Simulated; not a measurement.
# 1T-TaS2 bilayer (AA) in a perpendicular field

Wanted: the out-of-plane response of the 1T-TaS2 bilayer (AA). A positive field points along +c.

Method: plane-wave DFT, r2SCAN-D4, built-in PAW.

## (1) Set-up

The cell holds 6 atoms: 4 S and 2 Ta. Cell: a = 3.340 Å, b = 3.340 Å, c = 50.976 Å, α = 90.0°, β = 90.0°, γ = 120.0°. Regions: layer 1: 1T-TaS2, 3 atoms (2 S and 1 Ta); layer 2: 1T-TaS2, 3 atoms (2 S and 1 Ta). Vacuum lies along c.

## (2) Relaxing the slab

The starting cell is a guess, so the in-plane lattice and the atoms are relaxed first, with the slab cut off from its images along the normal.

input.yaml reads:

```yaml
crystal:
  lattice:
    - [3.34, 0.0, 0.0]
    - [-1.67, 2.8925248486, 0.0]
    - [0.0, 0.0, 50.9759204895]
  atoms:
    - { symbol: S, position: [0.6666666667, 0.3333333333, 0.4021506586] }
    - { symbol: Ta, position: [0.0, 0.0, 0.4363625004], spin: 1.0 }
    - { symbol: S, position: [0.3333333333, 0.6666666667, 0.4705743421] }
    - { symbol: S, position: [0.6666666667, 0.3333333333, 0.5294256579] }
    - { symbol: Ta, position: [0.0, 0.0, 0.5636374996], spin: 1.0 }
    - { symbol: S, position: [0.3333333333, 0.6666666667, 0.5978493414] }
  periodic: [true, true, false]
magnetization:
  spin_polarized: true
kpoints:
  mp_grid: { grid: [12, 12, 1] }
hamiltonian:
  xc: r2scan
  dispersion: d4
scf:
  occupations: { method: fermi_dirac, width: 0.05 }
  convergence: { dr2_threshold: 1.0e-09 }
relax:
  f_tol: 0.004
  max_steps: 90
  cell: {}
output:
  write_potential: true
  write_density: true
  volumetric_format: npy
```

The run is started by

```console
$ dft run input.yaml --threads 4 --pin off --max-ram 12288MiB --backend cpu --events-out ev --progress --plain --runs-dir out
```

Numbers of over 12 decimals in the logs are rounded to 6 here.

The program printed:

```text
Warning: relax.cell: scf.convergence.dr2_threshold = 1e-9 eV is looser than the 1.50361845934e-10 eV advised for a relaxation that steers and ends on the stress (1e-10 eV for each atom of the cell: 6, times the square of relax.cell.stress_2d_tol = 0.05 N/m over 20.0 Å (the atoms' height at the walk's start and 5 Å past either face), 2.503e-2 GPa, over a crystal's default 0.05). What an SCF threshold leaves in a stress goes as its square root, and in the free energy as the threshold itself, and one threshold admits the most on a small cell: [figures from the program's tests cut] Set scf.convergence.dr2_threshold to 1.50361845934e-10 eV or tighter. [rest of the remark cut]
Engine: dft, x86_64-unknown-linux-gnu
Pseudopotentials: kind: paw
Pseudopotential: S, paw, valence charge 6, recommended cutoff 500 eV (meta_gga), S.paw
Pseudopotential: Ta, paw, valence charge 13, recommended cutoff 500 eV (meta_gga), Ta.paw
Functional definition: r2SCAN
  parameter k0 = 0.174
  parameter k1 = 0.065
  parameter a1 = 4.9479
  exchange = r2scan_x(k0 = k0, k1 = k1, a1 = a1)
  correlation = r2scan_c
Crystal: 6 atoms, lattice volume = 492.480 Å³
Basis set: ecut = 500 eV, 12293 PW (Γ), exchange–correlation on 100×100×1500 points (64 copies of the dense FFT grid, shifted against one another)
Bands: 32, of which v1, the nominal top of the filled ones, is band 25 counted from 1 (24 counted from 0)
Symmetry: 12 space group operations
Space group: P-3m1 (ITA 164), of the structure as read, at distance tolerance 7.9e-5 Å
Magnetic group: BNS 164.85 (UNI 1315), of the structure as read, at distance tolerance 7.9e-5 Å
k-points: 19 of 144
Non-local potential: S, projectors of the file, l = 0: 2, l = 1: 2, l = 2: 2
Non-local potential: Ta, projectors of the file, l = 0: 3, l = 1: 2, l = 2: 2, l = 3: 1
PAW form: soft (Blöchl's): semilocal exchange-correlation on the pseudo side does not see the compensation charge
PAW frozen core: S, regenerated for the run's functional (the file was generated under x = pbe(κ = 0.804, μ = 0.219515), c = pbe(β = 0.066725))
PAW frozen core: Ta, regenerated for the run's functional (the file was generated under x = pbe(κ = 0.804, μ = 0.219515), c = pbe(β = 0.066725))
PAW one-centre angular grid: S, 302 points (default); XC on 160 Gauss nodes
PAW one-centre angular grid: Ta, 590 points (default); XC on 160 Gauss nodes
Initial density: superposition of atomic densities (neutral atoms: chi_scale 0, normalization atom)
Starting moments: Σ|m| = 2 μB on 2 of 6 sites
Initial wavefunctions: pseudopotential atomic-orbital guess
Functional: x = r2scan, c = r2scan; τ floored in thin density (d = 2e-4 eV/Å³)
SCF iter   1: F=—  HF=-23518.434862 eV  |F-HF|=—  |Δ(HF+E_count)|=         —  Δρ=1.37e-2 (↑1.37e-2 ↓1.07e-2)  dr2=4.21e0  dr2_τ=5.77e-2  dr2_m=8.10e-2  M=0.941 μB ∫|m|=1.235 μB  β_m=0.57  ethr=3.10e-3  ⟨swp⟩=12.1  Hψ=8455  notcnv=0
Mixer restart at iter 1: flushing history
preconditioner: auto → LDOS  [metal: Δε(μ)=0.029 eV  Ē_g=8.445 eV  σ=0.050 eV  W_gap=0.14  n_scr=30 (ndim 8)  ℏωp=9.8 eV  f_vac=0.727  D(μ)=2.32/eV (n_scr^D=14)]
spin=Collinear: LDOS preconditioning applied to the charge; magnetization (m = ρ↑ − ρ↓) channel mixes plain (no charge-response kernel on spin).
SCF iter   2: F=—  HF=-23518.073298 eV  |F-HF|=—  |Δ(HF+E_count)|=   3.62e-1  Δρ=8.68e-3 (↑8.68e-3 ↓7.09e-3)  dr2=1.64e0  dr2_τ=1.11e-2  dr2_m=2.17e-2  M=0.836 μB ∫|m|=1.150 μB  β_m=1.00  ethr=3.10e-3  ⟨swp⟩=3.8  Hψ=2591  notcnv=0  defer=45  κ⁻¹=1.0e0(r=1)
SCF iter   3: F=—  HF=-23517.986664 eV  |F-HF|=—  |Δ(HF+E_count)|=   8.66e-2  Δρ=3.33e-3 (↑3.33e-3 ↓3.05e-3)  dr2=1.20e-1  dr2_τ=1.98e-3  dr2_m=1.21e-3  M=0.618 μB ∫|m|=0.908 μB  β_m=1.00  ethr=3.10e-3  ⟨swp⟩=4.0  Hψ=2962  notcnv=0  defer=45  κ⁻¹=5.3e-2(r=2)
SCF iter   4: F=—  HF=-23518.104333 eV  |F-HF|=—  |Δ(HF+E_count)|=         —  Δρ=2.56e-3 (↑2.56e-3 ↓2.17e-3)  dr2=3.32e-2  dr2_τ=1.59e-3  dr2_m=1.02e-2  M=0.289 μB ∫|m|=0.456 μB  β_m=0.60  ethr=2.41e-4  ⟨swp⟩=3.2  Hψ=2596  notcnv=0  defer=46  κ⁻¹=5.3e-2(r=2)
SCF iter   5: F=—  HF=-23518.112705 eV  |F-HF|=—  |Δ(HF+E_count)|=   8.37e-3  Δρ=1.67e-3 (↑1.67e-3 ↓1.38e-3)  dr2=1.27e-2  dr2_τ=1.85e-4  dr2_m=4.33e-3  M=0.201 μB ∫|m|=0.328 μB  β_m=0.87  ethr=6.65e-5  ⟨swp⟩=2.6  Hψ=2129  notcnv=0  defer=46  κ⁻¹=3.3e-3(r=3)
SCF iter   6: F=—  HF=-23518.117969 eV  |F-HF|=—  |Δ(HF+E_count)|=   5.26e-3  Δρ=4.67e-4 (↑4.67e-4 ↓4.14e-4)  dr2=4.45e-4  dr2_τ=5.67e-5  dr2_m=6.85e-4  M=0.013 μB ∫|m|=0.048 μB  β_m=0.30  ethr=2.55e-5  ⟨swp⟩=2.9  Hψ=2813  notcnv=0  defer=46  κ⁻¹=3.3e-4(r=4)
SCF iter   7: F=—  HF=-23518.114378 eV  |F-HF|=—  |Δ(HF+E_count)|=   3.59e-3  Δρ=2.42e-4 (↑2.42e-4 ↓2.19e-4)  dr2=1.60e-4  dr2_τ=3.33e-6  dr2_m=1.82e-4  M=-0.010 μB ∫|m|=0.021 μB  β_m=0.94  ethr=8.91e-7  ⟨swp⟩=4.3  Hψ=3273  notcnv=0  defer=40  κ⁻¹=6.1e-5(r=5)
SCF iter   8: F=—  HF=-23518.111827 eV  |F-HF|=—  |Δ(HF+E_count)|=   2.55e-3  Δρ=4.54e-5 (↑4.10e-5 ↓4.54e-5)  dr2=8.97e-6  dr2_τ=5.14e-7  dr2_m=4.58e-6  M=-0.022 μB ∫|m|=0.023 μB  β_m=1.00  ethr=3.19e-7  ⟨swp⟩=3.4  Hψ=2948  notcnv=0  defer=40  κ⁻¹=6.7e-6(r=6)
SCF iter   9: F=—  HF=-23518.111700 eV  |F-HF|=—  |Δ(HF+E_count)|=   1.27e-4  Δρ=1.76e-5 (↑1.76e-5 ↓1.65e-5)  dr2=3.31e-6  dr2_τ=4.48e-8  dr2_m=1.44e-7  M=-0.021 μB ∫|m|=0.025 μB  β_m=1.00  ethr=1.79e-8  ⟨swp⟩=3.5  Hψ=3124  notcnv=0  defer=40  κ⁻¹=1.4e-6(r=7)
SCF iter  10: F=—  HF=-23518.111668 eV  |F-HF|=—  |Δ(HF+E_count)|=   3.21e-5  Δρ=1.78e-5 (↑1.78e-5 ↓1.58e-5)  dr2=1.23e-6  dr2_τ=9.75e-8  dr2_m=8.64e-7  M=-0.017 μB ∫|m|=0.021 μB  β_m=1.00  ethr=6.61e-9  ⟨swp⟩=2.9  Hψ=2508  notcnv=0  defer=40  κ⁻¹=2.5e-7(r=8)
SCF iter  11: F=—  HF=-23518.111671 eV  |F-HF|=—  |Δ(HF+E_count)|=   2.92e-6  Δρ=1.63e-5 (↑1.63e-5 ↓1.60e-5)  dr2=7.77e-7  dr2_τ=1.00e-7  dr2_m=9.07e-7  M=-0.014 μB ∫|m|=0.017 μB  β_m=1.00  ethr=2.46e-9  ⟨swp⟩=3.0  Hψ=2654  notcnv=0  defer=40  κ⁻¹=2.5e-8(r=8)
SCF iter  12: F=—  HF=-23518.111683 eV  |F-HF|=—  |Δ(HF+E_count)|=   1.28e-5  Δρ=8.60e-6 (↑7.32e-6 ↓8.60e-6)  dr2=1.96e-7  dr2_τ=2.13e-8  dr2_m=1.79e-7  M=-0.002 μB ∫|m|=0.002 μB  β_m=1.00  ethr=1.55e-9  ⟨swp⟩=4.9  Hψ=4013  notcnv=0  defer=40  κ⁻¹=5.3e-7(r=8)
SCF iter  13: F=—  HF=-23518.111686 eV  |F-HF|=—  |Δ(HF+E_count)|=   2.32e-6  Δρ=1.96e-6 (↑1.96e-6 ↓1.96e-6)  dr2=1.82e-8  dr2_τ=5.59e-10  dr2_m=5.59e-9  M=0.003 μB ∫|m|=0.004 μB  β_m=1.00  ethr=3.92e-10  ⟨swp⟩=4.6  Hψ=3693  notcnv=0  defer=40  κ⁻¹=3.1e-7(r=8)
[...]
relax step   8: F+E_penalty+E_count = -23519.47176056 eV  Δ(F+E_penalty+E_count) = -3.267e-5 eV  max|allowed force component| = 1.754e-3 eV/Å  Δτ_max = 0.0078 Å  P = -0.000 N/m  Ω = 502.910 Å³  energy of the carried Pulay correction = -5.395e-4 eV  fix = [c, alpha, beta]  reactions: c +0.000 N/m  (10 SCF iters, accepted)
Initial wavefunctions: pseudopotential atomic-orbital guess (no wavefunctions were taken with the density)
iter 1 solved again at ethr=9.47e-8 eV; its pass at ethr=3.10e-3 eV (dr2=4.74e-5 eV) is discarded
SCF iter   1: F=—  HF=-23519.471943 eV  |F-HF|=—  |Δ(HF+E_count)|=         —  Δρ=1.63e-5 (↑1.63e-5 ↓1.63e-5)  dr2=2.22e-7  dr2_τ=3.27e-7  dr2_m=3.76e-11  M=0.000 μB ∫|m|=0.000 μB  β_m=0.40  ethr=9.47e-8  ⟨swp⟩=6.4  Hψ=15957  notcnv=0
preconditioner: auto → LDOS  [metal: Δε(μ)=0.070 eV  Ē_g=8.646 eV  σ=0.050 eV  W_gap=0.34  n_scr=26 (ndim 8)  ℏωp=9.7 eV  f_vac=0.749  D(μ)=3.20/eV (n_scr^D=16)]
spin=Collinear: LDOS preconditioning applied to the charge; magnetization (m = ρ↑ − ρ↓) channel mixes plain (no charge-response kernel on spin).
SCF iter   2: F=—  HF=-23519.472032 eV  |F-HF|=—  |Δ(HF+E_count)|=   8.87e-5  Δρ=1.13e-5 (↑1.13e-5 ↓1.13e-5)  dr2=1.08e-7  dr2_τ=7.02e-7  dr2_m=1.66e-11  M=0.000 μB ∫|m|=0.000 μB  β_m=0.43  ethr=4.45e-10  ⟨swp⟩=4.9  Hψ=3927  notcnv=0  κ⁻¹=1.0e0(r=1)
SCF iter   3: F=—  HF=-23519.472147 eV  |F-HF|=—  |Δ(HF+E_count)|=   1.15e-4  Δρ=7.23e-6 (↑7.22e-6 ↓7.23e-6)  dr2=3.99e-8  dr2_τ=1.56e-7  dr2_m=5.02e-12  M=0.000 μB ∫|m|=0.000 μB  β_m=0.41  ethr=2.15e-10  ⟨swp⟩=4.4  Hψ=3094  notcnv=0  κ⁻¹=2.9e-1(r=2)
SCF iter   4: F=—  HF=-23519.472247 eV  |F-HF|=—  |Δ(HF+E_count)|=   1.00e-4  Δρ=2.05e-6 (↑2.05e-6 ↓2.05e-6)  dr2=8.12e-9  dr2_τ=6.54e-9  dr2_m=1.85e-13  M=0.000 μB ∫|m|=0.000 μB  β_m=1.00  ethr=7.98e-11  ⟨swp⟩=4.7  Hψ=3474  notcnv=0  κ⁻¹=2.2e-2(r=3)
SCF iter   5: F=—  HF=-23519.472266 eV  |F-HF|=—  |Δ(HF+E_count)|=   1.85e-5  Δρ=6.42e-7 (↑6.42e-7 ↓6.42e-7)  dr2=3.54e-9  dr2_τ=5.78e-10  dr2_m=1.56e-14  M=0.000 μB ∫|m|=0.000 μB  β_m=0.30  ethr=1.62e-11  ⟨swp⟩=4.7  Hψ=3560  notcnv=0  κ⁻¹=2.0e-3(r=4)
SCF iter   6: F=-23519.472270 eV  HF=-23519.472270 eV  |F-HF|=3.27e-9  |Δ(HF+E_count)|=   4.03e-6  Δρ=1.08e-7 (↑1.07e-7 ↓1.08e-7)  dr2=4.03e-10  dr2_τ=3.16e-12  dr2_m=4.31e-14  M=-0.000 μB ∫|m|=0.000 μB  ethr=2.00e-12  ⟨swp⟩=13.8  Hψ=11548  notcnv=0
the starting moments were not kept: the SCF closed with an absolute magnetisation of 2.0e-7 μB, where they sum to 2 μB in size (2 sites). That is at most 0.1 of that sum. Measured as dr2_m measures the in/out step, that magnetisation stands 2.3e-15 eV from none, at or under the dr2_threshold of 1.0e-9 eV: it is no larger than a step whose dr2_m would equal this threshold.
SCF 9 converged in 6 iterations: F = -23519.472270 eV  dr2 = 4.03e-10
relax step   9: F+E_penalty+E_count = -23519.47226978 eV  Δ(F+E_penalty+E_count) = -5.092e-4 eV  max|allowed force component| = 1.713e-3 eV/Å  Δτ_max = 0.0000 Å  P = -0.002 N/m  Ω = 502.910 Å³  fix = [c, alpha, beta]  reactions: c +0.000 N/m  stress off target by 1.65e-3 N/m on what of the cell is left free  SCF on the basis re-selected at this cell (its energy is not comparable with the rows above)  (6 SCF iters)
basis re-selected at this cell: Δ(F+E_penalty+E_count) = -5.092e-4 eV, ΔP = -0.001 N/m vs the last step (what re-selecting the basis moved, of the pressure what is left beyond the Pulay correction that the steps carried, after the strain that the cell walked since its last selection, with what the two solves' SCF thresholds leave and, on support functions, any second-order correction that the steps lacked; it is no m [...]
WARN: The output density's exchange-correlation potential varies sharply where the density is thin. Do not read a vacuum level from v_tot or v_xc, or from such a field of the output density. On a cell that repeats whose density bears no net charge and no dipole along the vacuum's axis use v_es (v_loc + v_h of the components); under efield.dipole_correction with no amplitude use v_es + v_field, which holds any externa [...]
SCF converged after 6 iterations
Stability not checked: this state was not tested for a lower state beside it, because the mixer in use, unlike msr1, does not test its closes by its own steps (another_mixer; see scf.mixing.algorithm and scf.lower_state_search)
Magnetization: -0.0000 μB (25.0000 up, 25.0000 down)
Absolute magnetization: 0.0000 μB (∫|ρ↑−ρ↓|, with the PAW one-centre terms)
Spin contamination: 0.0000 ħ² per cell (⟨S²⟩ above its minimum at these occupations)
Per-site moments (μB) at R_I (Å): [(1.0186741707062588e-8, 1.018377), (-3.370378251173311e-10, 1.017414), (-2.3001387989604517e-8, 1.017414), (-2.3001387954165515e-8, 1.017414), (-3.370378401571351e-10, 1.017414), (1.0186741687308491e-8, 1.018377)]
Free energy (F): -23519.472270 eV
Harris-Foulkes:  -23519.472270 eV  (|F-HF|=3.27e-9)
Internal energy: -23519.446324 eV  (E = F + TS)
E sigma→0 (E₀):  -23519.459297 eV
Entropy (-TS):   -0.025945 eV (-4.324 meV/atom)
Fermi energy:    -5.145612 eV
--- Per-component energies (eV) ---
  E_band       = -1199.531576
  E_kinetic    = 1161.102842
  E_local      = -209566.374356  (includes V_loc(G=0)·N_el)
  E_nonlocal   = 141.584821
  E_hartree    = 104053.936226
  E_xc         = -776.600584
  E_vxc        = -822.770114  (∫ρ·V_xc dr)
  E_paw        = -19283.618382  (= ΣΔE_a)
  E_vpaw       = -260.991059  (= ΣTr[D̂ρ^β])
  E_aug_tail   = 0.000168  (compensation charges beyond the density's cutoff)
  E_vtau       = 40.037597  (kinetic-family band-sum trace: ∫τ·v_τ [+ j·A + Jᵃ·Aᵃ] dr)
  E_ewald      = 100753.035641
  E_disp       = -0.561073  (pairwise vdW)
  E_core_change = -1.951628  (= ΣΔE_core)
  E_smearing   = -0.025945  (= −TS)
  E_closure    = 0.000000  (closes the sum)
  Σ components = -23519.472270   (vs F -23519.472270, Δ=0.00e0)
--- Forces (eV/Å), atoms counted from 1 ---
  atom   1  S     -0.00000000    -0.00000000     0.00114264
  atom   2  Ta    -0.00000000    -0.00000000    -0.00013568
  atom   3  S      0.00000000     0.00000000    -0.00171260
  atom   4  S     -0.00000000    -0.00000000     0.00171260
  atom   5  Ta     0.00000000     0.00000000     0.00013568
  atom   6  S      0.00000000     0.00000000    -0.00114264
  max |Σ_I F_I| component: 1.16e-18 eV/Å
--- 2D stress c σ (N/m, compression-positive) ---
       -0.001648       0.000000       0.000000
        0.000000      -0.001648       0.000000
        0.000000       0.000000       0.000000
  P = ½ c Tr σ = -0.0016 N/m
--- Band table (eV; the first three rows and the last of 38) ---
  k-point 0 ↑: bands = [... 21 lower, -6.2332, -6.1723, -6.1723, -5.1094, -5.1094, -5.0979, -5.0979, -4.7955, ... 3 higher]
  k-point 1 ↑: bands = [... 21 lower, -6.9451, -6.6240, -6.5581, -5.0465, -4.9969, -4.6848, -4.6737, -4.5169, ... 3 higher]
  k-point 2 ↑: bands = [... 21 lower, -7.1680, -7.1231, -7.0952, -5.3002, -5.2002, -4.0518, -4.0318, -4.0250, ... 3 higher]
  k-point 18 ↓: bands = [... 21 lower, -9.0364, -9.0364, -8.7847, -3.7807, -3.7519, -3.5889, -3.5889, -3.2891, ... 3 higher]
  the weakly bound empty levels are not read free of the cell's end (no_gap_told)
--- Relaxed structure (8 steps of the walk, 6 accepted, 1 SCFs on fresh bases) ---
  F+E_penalty+E_count = -23519.47226978 eV   max|allowed force component| = 1.713e-3 eV/Å   (the final SCF, on the basis selected at the relaxed cell)
  cell:  # Å, volume = 502.9096 Å³
    - [3.375181, 0.0, 0.0]
    - [-1.687591, 2.922993, 0.0]
    - [0.0, 0.0, 50.9759204895]
  atoms:
    - { symbol: S, position: [0.666667, 0.333333, 0.411190] }
    - { symbol: Ta, position: [0, 0, 0.440926] }
    - { symbol: S, position: [0.333333, 0.666667, 0.470587] }
    - { symbol: S, position: [0.666667, 0.333333, 0.529413] }
    - { symbol: Ta, position: [0, 0, 0.559074] }
    - { symbol: S, position: [0.333333, 0.666667, 0.588810] }
```

Wall time 3.4 min (4 threads of Intel Xeon Platinum 8488C (Sapphire Rapids), shared host); peak memory 2.3 GiB; 13 min of CPU time.

The steps of the relaxation:

```
step  energy less that of the first step (eV)  largest force component (eV/Å)  volume (Å³)
   1                                   0.0000                          2.8790       492.48
   2                                  -1.3018                          0.3027       489.51
   3                                  -1.3561                          0.0318       503.95
   4                                  -1.3552                          0.0681       502.95
   5                                  -1.3599                          0.0204       502.71
   6                                  -1.3599                          0.0405       503.06
   7                                  -1.3600                          0.0030       502.88
   8                                  -1.3601                          0.0018       502.91
  9*                                  -1.3606                          0.0017       502.91
```

Relaxation steps marked * repeat the geometry before them on a plane-wave basis chosen anew for their cell, so energy and pressure can jump there. Relaxation steps 4, 6 were tried and not accepted.

The run keeps the 12 symmetry operations that it works with, so distortions that break them were not tested.

```
cell as run  before  after  change
      a (Å)   3.340  3.375  +1.1 %
      b (Å)   3.340  3.375  +1.1 %
```

The atoms that moved most (Å, along periodic axes as changes of fractional coordinates times the final cell, across vacuum about the mean position):

```
atom     dx     dy      dz  length
  S6  0.000  0.000  -0.461   0.461
  S1  0.000  0.000   0.461   0.461
 Ta2  0.000  0.000   0.233   0.233
 Ta5  0.000  0.000  -0.233   0.233
```

The relaxed structure:

```cif
data_structure
_symmetry_space_group_name_H-M 'P 1'
_symmetry_Int_Tables_number 1
_cell_length_a 3.3752
_cell_length_b 3.3752
_cell_length_c 50.9759
_cell_angle_alpha 90.000
_cell_angle_beta 90.000
_cell_angle_gamma 120.000
_cell_volume 502.91
loop_
_atom_site_label
_atom_site_type_symbol
_atom_site_fract_x
_atom_site_fract_y
_atom_site_fract_z
_atom_site_occupancy
S1 S 0.66667 0.33333 0.41119 1
Ta2 Ta 0.00000 0.00000 0.44093 1
S3 S 0.33333 0.66667 0.47059 1
S4 S 0.66667 0.33333 0.52941 1
Ta5 Ta 0.00000 0.00000 0.55907 1
S6 S 0.33333 0.66667 0.58881 1
```

This step gave:

| Property | Result |
| --- | --- |
| energy at zero smearing | -23519.4593 eV |

The lattice constant a goes from 3.340 to 3.375 Å.

(Continued in part 2 of 3.)

[Logs are printed without paths, hosts, clocks, repeated set-up lines and the standing remarks that a program may print on its own settings, such as how far it seeks lower states.]

[Hosts, paths, dates, database ids (printed as entryN), source tags and the programs' standing remarks are cut or masked in the printed files.]

[Maps of the electrostatic potential energy from the program leave out the sawtooth potential of an applied field or a dipole correction, so their vacuum need not be flat; planar profiles and work functions include it.]
